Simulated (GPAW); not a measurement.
## Work function of H/Mo(100) at several levels

The cell holds 6 atoms: 5 Mo and 1 H. Its edges and angles: a = 3.150 Å, b = 3.150 Å, c = 26.150 Å, α = 90.0°, β = 90.0°, γ = 90.0°. Vacuum lies along c.

```xyz
6
Lattice="3.1500 0.0000 0.0000 0.0000 3.1500 0.0000 0.0000 0.0000 26.1500" Properties=species:S:1:pos:R:3
Mo    0.0000    0.0000    9.0000
Mo    1.5750    1.5750   10.5750
Mo    0.0000    0.0000   12.1500
Mo    1.5750    1.5750   13.8041
Mo    0.0000    0.0000   15.2889
H     0.0000    0.0000   17.0212
```

```
method                              : GPAW, PAW setups; slab in vacuum (and 2 further levels or steps)
program                             : GPAW 26.7.0
settings of one run                 : mode pw, cutoff 500 eV, PBE, k mesh (10, 10), fermi-dirac smearing, smearing width 0.1 eV, nbands 160, dipole on, probe 6.8 Å
cost                                : 9 runs, 77 min in all on 1 thread of Intel Xeon 6975P-C (Granite Rapids), shared host (the runs of this entry)
notes                               : The in-plane lattice was kept as typed, which isn’t the functional’s own and leaves some strain; spin-orbit coupling and temperature are left out.
work function, upper and lower face : 6.544 and 3.995 eV
dipole along the normal             : -0.140 e Å
```

With plane waves and PBE the work function is 6.54 eV on the upper face and 4.00 eV on the lower. The two faces differ by 2.5 eV, the step that the slab's dipole makes (e p/(ε0 A) gives 2.5 eV), so the dipole layer is needed.

[Logs are printed without paths, hosts, clocks, repeated set-up lines and the standing remarks that a program may print on its own settings, such as how far it seeks lower states.]

[Hosts, paths, dates, database ids (printed as entryN), source tags and the programs' standing remarks are cut or masked in the printed files.]
